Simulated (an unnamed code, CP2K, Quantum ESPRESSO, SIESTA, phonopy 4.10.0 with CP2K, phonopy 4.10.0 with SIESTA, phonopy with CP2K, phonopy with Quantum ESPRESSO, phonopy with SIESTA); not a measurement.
# As (P-3m1): zone-centre modes from displaced atoms, part 2 of 2

Is this structure of As (P-3m1) stable at the zone centre, and do the programs agree?

Quantum ESPRESSO 7.5; DFT LDA, scalar-relativistic, plane waves, JTH PAW pseudopotentials (first level; the others are named where they enter).

So far, highest optical zone-centre mode (no LO-TO term) (cm⁻¹): step 5 (force constants by phonopy, Quantum ESPRESSO LDA (own cell)) 316; step 8 (from forces to phonons, CP2K LDA DZVP-MOLOPT-SR-GTH (own cell)) 321.

## Step 9: Side by side: Quantum ESPRESSO LDA JTH PAW 40 (own cell) and CP2K LDA DZVP-MOLOPT-SR-GTH 800 (own cell)

Modes are matched by rank at each shared wavevector, so modes of unlike symmetry can be paired where their order differs.

Worked out from the results:

| Quantity | Value |
| --- | --- |
| root-mean-square difference | 6.86 cm⁻¹ |
| largest difference | 7.48 cm⁻¹ |

Mode numbers are those of the first run; the acoustic modes at Γ are left out. Frequencies side by side, by row:

| q (reciprocal lattice) | mode | Quantum ESPRESSO LDA JTH PAW 40 (own cell) (cm⁻¹) | CP2K LDA DZVP-MOLOPT-SR-GTH 800 (own cell) (cm⁻¹) |
| --- | --- | --- | --- |
| 0 0 0 | 4 | 247.4 | 254.9 |
| 0 0 0 | 5 | 247.4 | 254.9 |
| 0 0 0 | 6 | 315.8 | 321.2 |

The largest difference on the solved modes is 7.5 cm⁻¹, 2.4 % of the first level's highest frequency, between 247 and 255 cm⁻¹ as paired by rank.

## Step 10: Relaxing the atoms, SIESTA LDA DZP

The cell is kept, and the atoms are brought to rest at this level, so that the force constants belong to its own geometry. Strictly confined atomic orbitals (DZP) keep the basis small; forces then carry an error of the basis and a ripple from the real-space grid.

This step: DFT LDA, numerical atomic orbitals (DZP), PseudoDojo norm-conserving pseudopotentials converted to PSML (SIESTA 5.4.2).

File relax.py:

```python
import os
import numpy as np
from ase.io import read, write
from ase.units import Rydberg
from ase.calculators.siesta import Siesta
from ase.calculators.siesta.parameters import Species
from ase.constraints import FixSymmetry
from ase.optimize import BFGS

def calculator(label):
    return Siesta(label='siesta', directory=label, command='mpirun -n 2 siesta < PREFIX.fdf > PREFIX.out', xc='PW92', basis_set='DZP',
                  energy_shift=0.005 * Rydberg, mesh_cutoff=800 * Rydberg, spin='non-polarized', pseudo_path=os.path.abspath('pseudo'), symlink_pseudos=True,
                  species=[Species(symbol=e, basis_set='DZP', pseudopotential=e + '.psml') for e in ['As']],
                  fdf_arguments={'kgrid.MonkhorstPack': ['9 0 0 0.0', '0 9 0 0.0', '0 0 1 0.0'], 'SCF.DM.Tolerance': 1e-6, 'MaxSCFIterations': 200, 'SCF.MustConverge': True,
                                 'ElectronicTemperature': '0.01 eV', 'SCF.Mixer.Weight': 0.2, 'SCF.Mixer.History': 8, 'Diag.ParallelOverK': True,
                                 'Grid.CellSampling': ['0.5 0.5 0.0', '0.5 0.0 0.5', '0.0 0.5 0.5']})

atoms = read('POSCAR')
atoms.set_constraint(FixSymmetry(atoms, symprec=1e-3))
atoms.calc = calculator('relax')
opt = BFGS(atoms, trajectory='relax.traj')
if not opt.run(fmax=0.002, steps=80):
    raise RuntimeError('relaxation not converged')
print('cell', atoms.cell.cellpar().round(4), 'volume per atom', round(atoms.get_volume() / len(atoms), 4))
```

File POSCAR:

```
As
 1.0000000000000000
     3.5125432828568393    0.0000000000000000    0.0000000000000000
    -1.7562716664284195    3.0419517004126559    0.0000000000000000
     0.0000000000000000    0.0000000000000000   20.0000000000000000
 As 
   2
Direct
  0.3333333333333333  0.6666666666666665  0.5345876000000001
  0.6666666666666665  0.3333333333333334  0.4654124000000001
```

Launch:

```bash
$ python relax.py
```

Log:

```text
[clock times left out]
Step          Energy          fmax
BFGS:    0    -5765.001081        1.335373
BFGS:    1    -5765.041895        0.807764
BFGS:    2    -5765.066398        0.038882
BFGS:    3    -5765.066457        0.001268
cell [  3.5125   3.5125  20.      90.      90.     120.    ] volume per atom 106.8499
```

Relaxation path:

```csv
step,energy less that of the first step (eV),largest force (eV/Å)
1,0.0000,1.3354
2,-0.0408,0.8078
3,-0.0653,0.0389
4,-0.0654,0.0013
```

The atoms that moved most (Å):

```csv
atom,dx,dy,dz,length
As1,0.000,0.000,0.050,0.050
As2,0.000,0.000,-0.050,0.050
```

Final coordinates:

```
As
1.0
     3.51254    0.00000    0.00000
    -1.75627    3.04195    0.00000
     0.00000    0.00000   20.00000
As
2
Cartesian
  0.0000 2.0280 10.7415
  1.7563 1.0140 9.2585
```

Numbers from this step:

```yaml
area_per_atom: 5.342 Å²
```

The free energy falls by 32.7 meV an atom, and the optimiser's largest gradient ends at 0.001 eV/Å.

## Step 11: Forces on displaced atoms, SIESTA LDA DZP

In this tall cell the chosen directions point almost along c, so the in-plane shifts are only some thousandths of an Å and the in-plane and shear modes carry more noise.

File forces.py:

```python
import os
import numpy as np
from ase.io import read, write
from ase.units import Rydberg
from ase.calculators.siesta import Siesta
from ase.calculators.siesta.parameters import Species
from glob import glob

def calculator(label):
    return Siesta(label='siesta', directory=label, command='mpirun -n 2 siesta < PREFIX.fdf > PREFIX.out', xc='PW92', basis_set='DZP',
                  energy_shift=0.005 * Rydberg, mesh_cutoff=800 * Rydberg, spin='non-polarized', pseudo_path=os.path.abspath('pseudo'), symlink_pseudos=True,
                  species=[Species(symbol=e, basis_set='DZP', pseudopotential=e + '.psml') for e in ['As']],
                  fdf_arguments={'kgrid.MonkhorstPack': ['9 0 0 0.0', '0 9 0 0.0', '0 0 1 0.0'], 'SCF.DM.Tolerance': 1e-6, 'MaxSCFIterations': 200, 'SCF.MustConverge': True,
                                 'ElectronicTemperature': '0.01 eV', 'SCF.Mixer.Weight': 0.2, 'SCF.Mixer.History': 8, 'Diag.ParallelOverK': True,
                                 'Grid.CellSampling': ['0.5 0.5 0.0', '0.5 0.0 0.5', '0.0 0.5 0.5']})

forces = []
for name in sorted(glob('POSCAR-*')):
    atoms = read(name, format='vasp')
    atoms.calc = calculator(name.replace('POSCAR', 'disp'))
    forces.append(atoms.get_forces())
    print(name, 'energy', round(atoms.get_potential_energy(), 6), 'eV  largest force', round(float(abs(forces[-1]).max()), 5), 'eV/A', flush=True)
np.save('forces.npy', np.array(forces))
```

File POSCAR:

```
As
 1.0000000000000000
     3.5125432828568393    0.0000000000000000    0.0000000000000000
    -1.7562716164284198    3.0419517292801688    0.0000000000000000
     0.0000000000000000    0.0000000000000000   20.0000000000000000
 As 
   2
Direct
  0.3333333333333333  0.6666666666666666  0.5370756000000000
  0.6666666666666665  0.3333333333333333  0.4629244000000000
```

File displace.py:

```python
import phonopy
from phonopy.interface.calculator import read_crystal_structure, write_supercells_with_displacements

cell, info = read_crystal_structure('POSCAR', interface_mode='vasp')
ph = phonopy.Phonopy(cell, supercell_matrix=[1, 1, 1], primitive_matrix='P')
ph.generate_displacements(distance=0.03)
write_supercells_with_displacements('vasp', ph.supercell, ph.supercells_with_displacements)
ph.save('phonopy_disp.yaml')
print(len(ph.supercells_with_displacements), 'displaced supercells of', len(ph.supercell), 'atoms')
```

Launch:

```bash
$ python displace.py
$ python forces.py
```

Log:

```text
POSCAR-001 energy -5765.06093 eV  largest force 0.3662 eV/A
POSCAR-002 energy -5765.060698 eV  largest force 0.3836 eV/A
```

Numbers from this step:

| Property | Result |
| --- | --- |
| net force left over, by displaced cell | 2.80e-4, 1.70e-4 eV/Å |

The largest force component is 0.38 eV/Å.

## Step 12: From forces to phonons, SIESTA LDA DZP

File phonons.py:

```python
import numpy as np
import phonopy

ph = phonopy.load('phonopy_disp.yaml', produce_fc=False, is_nac=False)
f = np.load('forces.npy')
ph.forces = f - f.mean(axis=1, keepdims=True)
ph.produce_force_constants()
ph.symmetrize_force_constants()
ph.run_qpoints([[0, 0, 0]])
print('THz', np.round(ph.qpoints.frequencies[0], 3))
ph.set_irreps([0, 0, 0], degeneracy_tolerance=0.05)
ph.show_irreps()
```

Launch:

```bash
$ python phonons.py
```

Log:

```text
THz [-0.    -0.     0.     7.021  7.021  9.097]

-------------------------------
  Irreducible representations
-------------------------------
q-point: [0. 0. 0.]
Point group: -3m
Point group at q-point: -3m

Original rotation matrices:

     1         2         3         4         5         6
 --------  --------  --------  --------  --------  --------
  1  0  0  -1  0  0   0 -1  0   0  1  0  -1  1  0   1 -1  0
  0  1  0   0 -1  0   1 -1  0  -1  1  0  -1  0  0   1  0  0
  0  0  1   0  0 -1   0  0  1   0  0 -1   0  0  1   0  0 -1

     7         8         9        10        11        12
 --------  --------  --------  --------  --------  --------
[...]
Transformation matrix:

 1.000  0.000  0.000
 0.000  1.000  0.000
 0.000  0.000  1.000

Rotation matrices after transformation matrix:

     E         i        C3        S6        C3        S6
 --------  --------  --------  --------  --------  --------
[...]
C2'       sgd       C2'       sgd       C2'       sgd
 --------  --------  --------  --------  --------  --------
[...]
1  0  0  -1  0  0   0 -1  0   0  1  0  -1  1  0   1 -1  0
  0  0 -1   0  0  1   0  0 -1   0  0  1   0  0 -1   0  0  1

Character table:

  1 (  -0.000): Not found. Try adjusting tolerance value in IRREPS.
    ( 3,   0.0) ( 3, 180.0) ( 0,   0.0) ( 0,   0.0) ( 0,   0.0) ( 0,   0.0)
    ( 1, 180.0) ( 1,   0.0) ( 1, 180.0) ( 1,   0.0) ( 1, 180.0) ( 1,   0.0)

  4 (   7.021): Eg
    ( 2,   0.0) ( 2,   0.0) ( 1, 180.0) ( 1, 180.0) ( 1, 180.0) ( 1, 180.0)
    ( 0,   0.0) ( 0,   0.0) ( 0,   0.0) ( 0,   0.0) ( 0,   0.0) ( 0,   0.0)

  6 (   9.097): A1g
    ( 1,   0.0) ( 1,   0.0) ( 1,   0.0) ( 1,   0.0) ( 1,   0.0) ( 1,   0.0)
    ( 1,   0.0) ( 1,   0.0) ( 1,   0.0) ( 1,   0.0) ( 1,   0.0) ( 1,   0.0)
```

Worked out from the results:

```yaml
highest_optical_zone_centre_mode_no_lo_to_term: 303.5 cm⁻¹
lowest_optical_zone_centre_mode: 234.2 cm⁻¹
```

No LO-TO term; unit eigenvectors of the mass-weighted matrix. Modes at Γ:

```
mode  frequency (cm⁻¹)
   1               0.0
   2               0.0
   3               0.0
   4             234.2
   5             234.2
   6             303.5
```

The highest optical mode goes from 316 cm⁻¹ in the first level to 303 cm⁻¹ in the same cell.

## Step 13: The two compared: Quantum ESPRESSO LDA JTH PAW 40 (own cell) and SIESTA LDA DZP

Modes are paired by rank here, not by symmetry.

Numbers from this step:

```
root-mean-square difference : 12.96 cm⁻¹
largest difference          : 13.27 cm⁻¹
```

Mode numbers are those of the first run; the acoustic modes at Γ are left out. Frequencies side by side, by row:

| q (reciprocal lattice) | mode | Quantum ESPRESSO LDA JTH PAW 40 (own cell) (cm⁻¹) | SIESTA LDA DZP (cm⁻¹) |
| --- | --- | --- | --- |
| 0 0 0 | 4 | 247.4 | 234.2 |
| 0 0 0 | 5 | 247.4 | 234.2 |
| 0 0 0 | 6 | 315.8 | 303.5 |

The largest difference on the solved modes is 13.3 cm⁻¹, 4.2 % of the first level's highest frequency, between 247 and 234 cm⁻¹ as paired by rank.

## Step 14: All levels side by side

Results are set side by side.

Optical modes at the zone centre, no LO-TO term. Levels:

```csv
level,volume (Å³/atom),highest (cm⁻¹),median (cm⁻¹),lowest optical (cm⁻¹),imaginary modes
Quantum ESPRESSO LDA JTH PAW 40 (own cell),106.8,315.8,247.4,247.4,0
CP2K LDA DZVP-MOLOPT-SR-GTH 800 (own cell),106.8,321.2,254.9,254.9,0
SIESTA LDA DZP,106.8,303.5,234.2,234.2,0
```

The highest mode spans 303.5 to 321.2 cm⁻¹ over the rows.

## Step 15: What came out

```
space group after relaxation                                                : P-3m1
highest and lowest optical mode, Quantum ESPRESSO LDA JTH PAW 40 (own cell) : 316 and 247 cm⁻¹
highest and lowest optical mode, CP2K LDA DZVP-MOLOPT-SR-GTH 800 (own cell) : 321 and 255 cm⁻¹
highest and lowest optical mode, SIESTA LDA DZP                             : 304 and 234 cm⁻¹
highest optical zone-centre mode (no LO-TO term) (first level)              : 315.8 cm⁻¹
```

**Reading.** With Quantum ESPRESSO LDA the optical modes of As at the zone centre run from 247 to 316 cm⁻¹, so it is stable at Γ. In the first level's cell, SIESTA LDA DZP misses Quantum ESPRESSO LDA JTH PAW 40 by 4.1 % of its highest frequency (root mean square). Each in its own relaxed cell, CP2K LDA DZVP-MOLOPT-SR-GTH 800 misses Quantum ESPRESSO LDA JTH PAW 40 by 2.2 % of its highest frequency (root mean square). CP2K LDA DZVP-MOLOPT-SR-GTH 800 (own cell) and SIESTA LDA DZP stand 6.3 % apart by the same measure. Where modes are paired by rank, a crossing of modes can hide larger changes than these shares show. No row of the table has an imaginary mode at the zone centre; other wavevectors were not solved. These are harmonic frequencies at zero temperature: anharmonic shifts and linewidths and thermal expansion are left out. The sheet is repeated along c with vacuum between and no cut of the Coulomb interaction. The unnamed code's run uses PAW files made for PBE under another functional. The sheet was typed on a prototype.

[Host names and launcher messages were left out of these logs when they were recorded.]

[Logs are printed without paths, hosts, clocks, repeated set-up lines and the standing remarks that a program may print on its own settings, such as how far it seeks lower states.]

[Hosts, paths, dates, database ids (printed as entryN), source tags and the programs' standing remarks are cut or masked in the printed files.]
